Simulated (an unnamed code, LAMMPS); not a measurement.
# Liquid (Cs,Li)Cl at 1400 K (68 atoms): cost and accuracy of settings, part 2 of 4

One fixed geometry of liquid (Cs,Li)Cl at 1400 K (68 atoms) is solved on a ladder of settings. A setting counts as converged where the r.m.s. difference of forces stays under 1 % of the r.m.s. force.

unnamed code; Kohn-Sham DFT, PBE, PAW (set soft_2), plane waves.

The cell: 22 Cs, 12 Li and 34 Cl. The network of bonds at the start is that of the classical potential that made the cell. The ion parameters were fitted for water, not for melts. Only the Γ point is sampled, in a cell whose shortest periodic width is 15 Å. No spin–orbit coupling is included.

So far. Step 4 (Norm-conserving potentials (1034 eV)): Forces differ from the reference by 0.51 meV/Å r.m.s., 0.091 % of their size. It took 36 s and 11 cycles; the reference's time can't be set against it, since the two runs asked for unlike analyses.

### Step 5. Support functions low

The cell is solved in localised support functions.

This step: Kohn-Sham DFT, PBE, PAW (set soft_2), localised support functions (low) (unnamed code).

File input.yaml:

```yaml
crystal:
  lattice:
    - [14.5073, 0.0, 0.0]
    - [0.0, 14.5073, 0.0]
    - [0.0, 0.0, 14.5073]
  atoms:
    [... the 68 atom lines of step 3 ...]
kpoints:
  mp_grid: { grid: [1, 1, 1] }
hamiltonian:
  xc: pbe
scf:
  occupations: { method: fermi_dirac, width: 0.121 }
  eigensolver: { kind: { support_functions: { accuracy: low } } }
  mixing: { beta: 0.4 }
  max_iter: 150
output:
  forces: true
  stress: true
  populations: true
  dos:
    method: { smearing: { sigma: 0.1 } }
    de: 0.1
    projected: { site_lists: { Cl: [Cl], Cs: [Cs], Li: [Li] } }
  eigenvalues: true
```

Command:

```
$ dft run input.yaml --threads 8 --pin off --max-ram 15872MiB --backend cpu --events-out ev --progress --plain --runs-dir out
```

Numbers of over 12 decimals in the logs are rounded to 6 here.

What it wrote:

```text
Warning: scf.eigensolver.kind.support_functions: disabling space-group detection — the functions' gradient is summed over unrotated k-points, so no spatial operation reduces the k-mesh or symmetrises the density; time reversal is kept, so that k and −k are solved as one point where they differ and the mesh holds both, and exact exchange and, on two spinor components, a DFT+U term hold to it where the run has them: [...]
settings of this run that can trade accuracy for cost: scf.eigensolver.kind.support_functions; scf.eigensolver.kind.support_functions.accuracy: low [...]
[...]
Crystal: 68 atoms, lattice volume = 3053.232 Å³
Basis set: ecut = 420 eV, 59757 PW (Γ), exchange–correlation on 200×200×200 points (8 copies of the dense FFT grid, shifted against one another)
Bands: 290, of which v1, the nominal top of the filled ones, is band 236 counted from 1 (235 counted from 0)
Symmetry: 1 space group operations
k-points: 1
[...]
SCF iter   1: F=—  HF=-164031.354645 eV  |F-HF|=—  |Δ(HF+E_count)|=         —  Δρ=2.13e-2  dr2=3.66e1  ethr=1.00e-1
[...]
SCF iter  14: F=—  HF=-164029.442385 eV  |F-HF|=—  |Δ(HF+E_count)|=   6.25e-4  Δρ=3.09e-5  dr2=3.71e-5  ethr=1.74e-8  κ⁻¹=9.0e-5(r=7)
SCF iter  15: F=-164029.442827 eV  HF=-164029.442828 eV  |F-HF|=9.09e-7  |Δ(HF+E_count)|=   4.44e-4  Δρ=7.48e-6  dr2=3.07e-6  ethr=7.85e-9
SCF 1 converged in 15 iterations: F = -164029.452999 eV  dr2 = 3.07e-6
[...]
output.dos: on the support functions the solved levels are converged up to 3.721 eV from the Fermi level, so that the curves end at 3.169 eV, below the run's highest bands: a larger scf.n_extra_bands or scf.max_iter (beside forces or a stress its default or more) can extend them
SCF converged after 15 iterations
Stability not checked: this state was not tested for a lower state beside it, because the mixer in use, unlike msr1, does not test its closes by its own steps (another_mixer; see scf.mixing.algorithm and scf.lower_state_search)
Free energy (F): -164029.452999 eV
[...]
Internal energy: -164029.452970 eV  (E = F + TS)
E sigma→0 (E₀):  -164029.452985 eV
Entropy (-TS):   -0.000029 eV (-0.000 meV/atom)
Fermi energy:    2.132298 eV
[...]
Σ components = -164029.452999   (vs F -164029.452999, Δ=0.00e0)
--- Forces (eV/Å), atoms counted from 1 ---
  atom   1  Cs     0.19113792    -0.23780171     0.27779241
  atom   2  Cs     1.27285377    -0.44065798     0.94298192
  atom   3  Cs     0.35387738     0.39482639    -0.65684315
  atom   4  Cs     0.01601410    -0.06343190     0.89257605
[...]
atom  68  Cl    -0.21258638    -0.24946214     0.31725330
  max |Σ_I F_I| component: 3.44e-3 eV/Å
--- Stress (GPa, compression-positive) ---
        1.110210       0.021717      -0.021263
        0.021716       0.655529       0.104441
       -0.021263       0.104441       1.353754
  P = ⅓ Tr σ = 1.0398 GPa (10.398 kbar)
--- Band table (eV) ---
[...]
--- Löwdin populations: 68 sites ---
  site symbol       q [e]
     0     Cs      8.1417
     1     Cs      8.1442
     2     Cs      8.1556
[...]
67     Cl      7.6908
  spilling = 0.005739 (of n_electrons = 472.000000)
[...]
```

It took 50 s on 8 threads of Intel Xeon Platinum 8559C (Emerald Rapids), shared host; peak memory 3.3 GiB.

The program notes that the band table was not solved further than the SCF left it and it switched symmetry off.

Keys that differ from the reference: support_functions.accuracy = "low", scf.max_iter = 150 and scf.mixing.beta = 0.4.

Forces differ from the reference by 0.45 meV/Å r.m.s., 0.079 % of their size, well within a tolerance of 1 %; the energy by -0.32 meV/atom. It took 50 s and 15 cycles; the reference's time can't be set against it, since the two runs asked for unlike analyses.

### Step 6. R2SCAN+rVV10 (500 eV)

The model changes to r2SCAN+rVV10: the semilocal functional is swapped along with the treatment of dispersion, so the differences belong to both. Besides, the cutoff goes from 420 to 500 eV.

This step: Kohn-Sham DFT, r2SCAN+rVV10, PAW (set soft_2), plane waves (unnamed code).

input.yaml, the sections that differ from step 5:

```yaml
hamiltonian:
  xc: r2scan
  dispersion: rvv10
scf:
  occupations: { method: fermi_dirac, width: 0.121 }
output:
  forces: true
  stress: true
  populations: intrinsic
  dos:
    method: { smearing: { sigma: 0.08 } }
    de: 0.1
    projected: { site_lists: { Cl: [Cl], Cs: [Cs], Li: [Li] } }
  eigenvalues: true
# crystal, kpoints: as in step 5
```

What it wrote:

```text
[...]
Crystal: 68 atoms, lattice volume = 3053.232 Å³
Basis set: ecut = 500 eV, 77605 PW (Γ), exchange–correlation on 480×480×480 points (64 copies of the dense FFT grid, shifted against one another)
Bands: 309, of which v1, the nominal top of the filled ones, is band 236 counted from 1 (235 counted from 0)
Symmetry: 1 space group operations
[...]
k-points: 1
[...]
rVV10 density: all electrons in the spheres
[...]
SCF iter   1: F=—  HF=-164444.945093 eV  |F-HF|=—  |Δ(HF+E_count)|=         —  Δρ=3.28e-3  dr2=3.08e-1  dr2_τ=7.11e-2  ethr=1.77e-3  ⟨swp⟩=11.0  Hψ=1971  notcnv=0
[...]
SCF iter   7: F=—  HF=-164445.808970 eV  |F-HF|=—  |Δ(HF+E_count)|=   1.58e-5  Δρ=2.15e-6  dr2=2.84e-7  dr2_τ=1.60e-8  ethr=7.93e-10  ⟨swp⟩=2.0  Hψ=481  notcnv=0  defer=52
SCF iter   8: F=-164445.808973 eV  HF=-164445.808972 eV  |F-HF|=2.37e-7  |Δ(HF+E_count)|=   2.09e-6  Δρ=7.25e-7  dr2=3.31e-8  dr2_τ=2.27e-9  ethr=2.12e-11  ⟨swp⟩=18.0  Hψ=1949  notcnv=0
SCF 1 converged in 8 iterations: F = -164445.808973 eV  dr2 = 3.31e-8
[...]
SCF converged after 8 iterations
Free energy (F): -164445.808973 eV
[...]
Internal energy: -164445.808968 eV  (E = F + TS)
E sigma→0 (E₀):  -164445.808970 eV
Entropy (-TS):   -0.000004 eV (-0.000 meV/atom)
Fermi energy:    2.022270 eV
[...]
Σ components = -164445.808973   (vs F -164445.808973, Δ=0.00e0)
--- Forces (eV/Å), atoms counted from 1 ---
  atom   1  Cs     0.19853536    -0.26763309     0.30923713
  atom   2  Cs     1.39790634    -0.48685466     0.97817568
  atom   3  Cs     0.40853269     0.45018428    -0.66175868
  atom   4  Cs     0.05404083    -0.03273711     0.94942237
[...]
atom  68  Cl    -0.24227516    -0.23510165     0.30898420
  max |Σ_I F_I| component: 1.27e-4 eV/Å
--- Stress (GPa, compression-positive) ---
        0.626993      -0.007659      -0.024390
       -0.007660       0.177862       0.109941
       -0.024390       0.109941       0.937033
  P = ⅓ Tr σ = 0.5806 GPa (5.806 kbar)
--- Band table (eV) ---
[...]
--- intrinsic populations: 68 sites ---
  site symbol       q [e]
     0     Cs      8.1306
     1     Cs      8.1378
     2     Cs      8.1511
[...]
67     Cl      7.7641
  spilling = 0.000000 (of n_electrons = 472.000000)
```

It took 96 s on 8 threads; peak memory 9.4 GiB; 12 min of CPU time.

Keys that differ from the reference: hamiltonian.dispersion = "rvv10" and hamiltonian.xc = "r2scan".

Forces differ from the reference by 42 meV/Å r.m.s., 7.4 % of their size; the pressure by -0.45 GPa and the gap by +0.47 eV. It took 96 s and 8 cycles; the reference's time can't be set against it, since the two runs asked for unlike analyses.

### Step 7. Charge +1 (smearing 0.025 eV, spin polarised)

One electron is taken out with the atoms held, which probes the frontier levels; spin is allowed. Besides, the occupations change to fermi-dirac smearing of 0.025 eV.

This step: Kohn-Sham DFT, PBE, PAW (set soft_2), plane waves (unnamed code).

input.yaml, the sections that differ from step 6:

```yaml
total_charge: 1
hamiltonian:
  xc: pbe
scf:
  occupations: { method: fermi_dirac, width: 0.025 }
  lower_state_search: "off"
output:
  forces: true
  stress: true
  populations: intrinsic
  dos:
    method: { smearing: { sigma: 0.08 } }
    de: 0.1
    projected: { site_lists: { Cl: [Cl], Cs: [Cs], Li: [Li] } }
  eigenvalues: true
  write_density: true
  write_potential: true
  volumetric_format: npy
magnetization:
  spin_polarized: true
# crystal, kpoints: as in step 6
```

What it wrote:

```text
[...]
Crystal: 68 atoms, lattice volume = 3053.232 Å³
Basis set: ecut = 420 eV, 59757 PW (Γ), exchange–correlation on 200×200×200 points (8 copies of the dense FFT grid, shifted against one another)
Bands: 304, of which v1, the nominal top of the filled ones, is band 236 counted from 1 (235 counted from 0)
Symmetry: 1 space group operations
[...]
k-points: 1
[...]
SCF iter   1: F=—  HF=-164052.875820 eV  |F-HF|=—  |Δ(HF+E_count)|=         —  Δρ=1.43e-2 (↑1.43e-2 ↓1.43e-2)  dr2=6.66e1  dr2_m=0.00e0  M=0.000 μB ∫|m|=0.000 μB  β_m=0.30  ethr=3.10e-3  ⟨swp⟩=11.0  Hψ=1426  notcnv=0  defer=31
[...]
spin=Collinear: Resta preconditioning applied to the charge; magnetization (m = ρ↑ − ρ↓) channel mixes plain (no charge-response kernel on spin).
SCF iter   2: F=—  HF=-164038.839701 eV  |F-HF|=—  |Δ(HF+E_count)|=    1.40e1  Δρ=8.78e-3 (↑8.78e-3 ↓8.78e-3)  dr2=2.88e1  dr2_m=0.00e0  M=0.000 μB ∫|m|=0.000 μB  β_m=0.47  ethr=3.10e-3  ⟨swp⟩=3.0  Hψ=543  notcnv=0  defer=63
SCF iter   3: F=—  HF=-164032.443326 eV  |F-HF|=—  |Δ(HF+E_count)|=    6.40e0  Δρ=6.33e-3 (↑6.33e-3 ↓6.33e-3)  dr2=1.46e1  dr2_m=0.00e0  M=0.000 μB ∫|m|=0.000 μB  β_m=0.44  ethr=3.10e-3  ⟨swp⟩=3.0  Hψ=664  notcnv=0  defer=63
[...]
SCF iter  35: F=—  HF=-164029.487734 eV  |F-HF|=—  |Δ(HF+E_count)|=   3.78e-8  Δρ=1.36e-6 (↑7.94e-7 ↓1.36e-6)  dr2=1.29e-7  dr2_m=2.74e-8  M=0.866 μB ∫|m|=0.895 μB  β_m=0.39  ethr=1.07e-10  ⟨swp⟩=2.0  Hψ=653  notcnv=0  defer=126
SCF iter  36: F=-164029.487734 eV  HF=-164029.487734 eV  |F-HF|=4.99e-8  |Δ(HF+E_count)|=   2.15e-8  Δρ=1.08e-6 (↑5.40e-7 ↓1.08e-6)  dr2=7.32e-8  dr2_m=1.44e-8  M=0.867 μB ∫|m|=0.895 μB  ethr=2.12e-11  ⟨swp⟩=20.0  Hψ=5093  notcnv=0
SCF 1 converged in 36 iterations: F = -164029.487734 eV  dr2 = 7.32e-8
[...]
SCF converged after 36 iterations
Magnetization: 0.8665 μB (235.9333 up, 235.0667 down)
Absolute magnetization: 0.8944 μB (∫|ρ↑−ρ↓|, with the PAW one-centre terms)
[...]
Per-site moments (μB) at R_I (Å): [(3.294534508824643e-5, 1.337431), (3.231106857806394e-5, 1.181314), (0.000265871, 1.257254), (0.00178231, 1.253822), (0.00705344, 1.200694), [...]
Free energy (F): -164029.487734 eV
[...]
Internal energy: -164029.417126 eV  (E = F + TS)
E sigma→0 (E₀):  -164029.452430 eV
Entropy (-TS):   -0.070608 eV (-1.038 meV/atom)
Fermi energy:    -0.157053 eV
[...]
Σ components = -164029.487734   (vs F -164029.487734, Δ=0.00e0)
--- Forces (eV/Å), atoms counted from 1 ---
  atom   1  Cs     0.18045603    -0.17188064     0.24330358
  atom   2  Cs     1.26338826    -0.38320711     0.92721438
  atom   3  Cs     0.41740438     0.35019354    -0.50539897
  atom   4  Cs     0.05338847    -0.00361381     0.82914296
[...]
atom  68  Cl    -0.20420664    -0.20355169     0.27830603
  max |Σ_I F_I| component: 5.89e-5 eV/Å
--- Stress (GPa, compression-positive) ---
        1.193807       0.018392      -0.008083
        0.018392       0.771445       0.107435
       -0.008083       0.107435       1.491367
  P = ⅓ Tr σ = 1.1522 GPa (11.522 kbar)
--- Band table (eV) ---
[...]
--- intrinsic populations: 68 sites ---
  site symbol       q [e]    m [muB]
     0     Cs      8.1339    -0.0001
     1     Cs      8.1399    -0.0000
     2     Cs      8.1528     0.0000
[...]
67     Cl      7.7586     0.0001
  spilling = 0.000000 (of n_electrons = 471.000000)
```

Run time: 31 s. Hardware: 8 threads; peak memory 5.3 GiB.

The program notes that spin was on with no starting moments.

Keys that differ from the reference: magnetization.spin_polarized = true, scf.lower_state_search = "off", scf.occupations.width = 0.025 and total_charge = 1.

Forces differ from the reference by 41 meV/Å r.m.s., 7.2 % of their size. It took 31 s and 36 cycles; the reference's time can't be set against it, since the two runs asked for unlike analyses. The charged cell sits on a uniform background, and 7 levels, counted over both spins, are partly filled, with a moment of 0.87 μB; smearing, self-interaction or a start without moments can each leave the charge so.

The run gave:

* free energy: -164029.4877 eV
* free energy per atom: -2412.1983 eV/atom
* SCF cycles: 36
* pressure: 1.152 GPa
* r.m.s. force component: 0.5588 eV/Å
* longest force: 2.03 eV/Å
* Fermi energy: -0.1571 eV
* levels partly filled by over 2 per cent: 7
* total moment: 0.8665 μB
* absolute moment: 0.8944 μB

Length of the force by element:

| element | coordination | atoms | mean length of the force (eV/Å) | spread | least | most |
| --- | --- | --- | --- | --- | --- | --- |
| Cl | all | 34 | 0.807 | 0.499 | 0.0818 | 1.88 |
| Cs | all | 22 | 1.01 | 0.503 | 0.348 | 2.03 |
| Li | all | 12 | 0.603 | 0.217 | 0.264 | 0.983 |

Intrinsic-atomic-orbital charges by element:

| element | coordination | atoms | mean charge (e) | spread | least | most |
| --- | --- | --- | --- | --- | --- | --- |
| Cl | all | 34 | -0.781 | 0.0374 | -0.845 | -0.686 |
| Cs | all | 22 | 0.858 | 0.0102 | 0.835 | 0.871 |
| Li | all | 12 | 0.723 | 0.0259 | 0.684 | 0.774 |

Magnetic moments by element:

| element | coordination | atoms | mean moment (μB) | spread | least | most |
| --- | --- | --- | --- | --- | --- | --- |
| Cl | all | 34 | 0.0206 | 0.0391 | 1.0e-4 | 0.165 |
| Cs | all | 22 | 0.0016 | 0.0028 | 0 | 0.0103 |
| Li | all | 12 | 0 | 0 | -1.0e-4 | 1.0e-4 |

Density of states as counts of states in windows of 1 eV (from the Fermi level), total and the larger projections:

| from (eV) | to (eV) | total up | total down | Cl p | Cs p |
| --- | --- | --- | --- | --- | --- |
| -10 | -8 | 0.0 | 0.0 | 0.0 | 0.0 |
| -8 | -7 | 2.8 | 2.8 | 0.2 | 5.4 |
| -7 | -6 | 49.9 | 49.8 | 3.3 | 95.3 |
| -6 | -5 | 13.3 | 13.4 | 0.8 | 25.4 |
| -5 | -3 | 0.0 | 0.0 | 0.0 | 0.0 |
| -3 | -2 | 2.9 | 2.9 | 5.3 | 0.1 |
| -2 | -1 | 29.7 | 29.2 | 55.0 | 1.0 |
| -1 | 0 | 69.1 | 67.8 | 130.2 | 3.2 |
| 0 | 1 | 0.3 | 2.2 | 2.4 | 0.1 |
| 1 | 3 | 0.0 | 0.0 | 0.0 | 0.0 |
| 3 | 4 | 1.0 | 1.0 | 0.0 | 0.0 |
| 4 | 5 | 4.6 | 4.5 | 0.4 | 0.1 |

The curve was stored every 0.10 eV, coarse against its broadening of 0.08 eV, so these counts are rough.

Between -26 and -10 eV lie 112 more states.

The stored curve holds about 445 of the 471 electrons; the rest, give or take the few that broadening carries across the Fermi level, lie in deeper levels below its range.

The levels nearest the highest filled one (over half full), pooled over k-points and spins:

| level less the highest filled one (eV) | occupation |
| --- | --- |
| -0.0651 | 0.97 |
| -0.0548 | 0.955 |
| -0.0388 | 0.918 |
| -0.0194 | 0.838 |
| -0.0017 | 0.718 |
| 0 | 0.704 |
| 3.90 | 0 |
| 3.90 | 0 |
| 4.61 | 0 |
| 4.61 | 0 |
| 4.68 | 0 |
| 4.69 | 0 |

Spin density in the ac plane at fractional y = 0.854, with atoms of Cs and Li and Cl within 0.2 Å of it.

Values in units of 1e-2 e/Å³, 13 rows by 16 columns, each cell a mean:
```
0.0 0.1 0.2 0.0 0.0 0.0 0.0 0.0 0.0 0.0 0.0 0.0 0.0 0.0 0.0 0.0
0.0 0.1 0.1 0.0 0.0 0.0 0.0 0.0 0.0 0.0 0.0 0.0 0.0 0.0 0.0 0.0
0.0 0.0 0.0 0.0 0.0 0.0 0.0 0.0 0.0 0.1 0.0 0.1 0.1 0.0 0.0 0.0
0.0 0.0 0.0 0.0 0.0 0.1 0.1 0.1 0.1 0.2 0.0 0.0 0.0 0.0 0.0 0.0
0.0 0.0 0.0 0.1 1.4 3.0 3.5 0.3 0.1 0.0 0.0 0.0 0.0 0.0 0.0 0.0
0.0 0.0 0.0 0.1 1.2 2.6 1.1 0.2 0.0 0.0 0.0 0.0 0.0 0.0 0.0 0.0
0.0 0.0 0.0 0.0 0.0 0.1 0.0 0.0 0.0 0.0 0.0 0.0 0.0 0.0 0.0 0.0
0.0 0.0 0.0 0.0 0.0 0.0 0.0 0.0 0.0 0.0 0.0 0.0 0.0 0.0 0.0 0.0
0.0 0.0 0.0 0.0 0.0 0.0 0.0 0.0 0.0 0.0 0.0 0.0 0.0 0.0 0.0 0.0
0.0 0.0 0.0 0.0 0.0 0.0 0.0 0.0 0.1 0.0 0.0 0.0 0.0 0.0 0.0 0.0
0.0 0.0 0.0 0.0 0.0 0.0 0.0 0.0 0.1 0.0 0.0 0.0 0.0 0.0 0.0 0.0
0.0 0.0 0.0 0.0 0.0 0.0 0.0 0.0 0.0 0.0 0.0 0.0 0.0 0.0 0.0 0.0
0.0 0.0 0.0 0.0 0.0 0.0 0.0 0.0 0.0 0.0 0.0 0.0 0.0 0.0 0.0 0.0
```
Columns run along a (14.5 Å), rows up along c (14.5 Å). Atoms in or near the plane, at fractional coordinates: Cs at (0.54, 0.71), Cs at (0.55, 0.07), Li at (0.77, 0.64), Li at (0.03, 0.10), Cl at (0.92, 0.27), Cl at (0.35, 0.62).

Valence density in the ac plane at fractional y = 0.854, with atoms of Cs and Li and Cl within 0.2 Å of it. It is the smooth field of the valence electrons, not physical close to the nuclei.

Ten steps, logarithmic in the rise over the least value, from '0' (0.0 e/Å³) to '9' (5.0 e/Å³), each cell a mean:
```
10011233211000001111223321000000012345432
10012333221000012333211000000000012345432
00001222110000123444321000000000011223321
00000000000000123343321000000122211111100
00000000000000011222333321001233332100000
00000000000000000124566653211234332100000
00000000000011221135664665311122221111100
10000000001235654335666664210136631233332
21000000001357777533455542211259962456664
31000000001357777531112222344435522467775
21000000001235654310000124566542112356654
22332100000011221100000124566642100122322
56665320000000000000000012344321000000113
66566531000000000000000000111100000000124
66666531000000000000000000000000000011124
45554310000000000000000000000000001245543
32221000000000000111100000000000013577775
31000000000000001233221000000000013576676
21000111000000012344321000000000012466664
10011222110000011233332211000000000123332
46411222210000000123455553200000000000111
89721111100000000024666665310000000000002
34200000000000000024665565310000000011111
10001111100000000013466654210000001233321
```
Columns run along a (14.5 Å), rows up along c (14.5 Å). Atoms in or near the plane, at fractional coordinates: Cs at (0.54, 0.71), Cs at (0.55, 0.07), Li at (0.77, 0.64), Li at (0.03, 0.10), Cl at (0.92, 0.27), Cl at (0.35, 0.62).

(Continued in part 3 of 4.)

[Logs are printed without paths, hosts, clocks, repeated set-up lines and the standing remarks that a program may print on its own settings, such as how far it seeks lower states.]

[Hosts, paths, dates, database ids (printed as entryN), source tags and the programs' standing remarks are cut or masked in the printed files.]
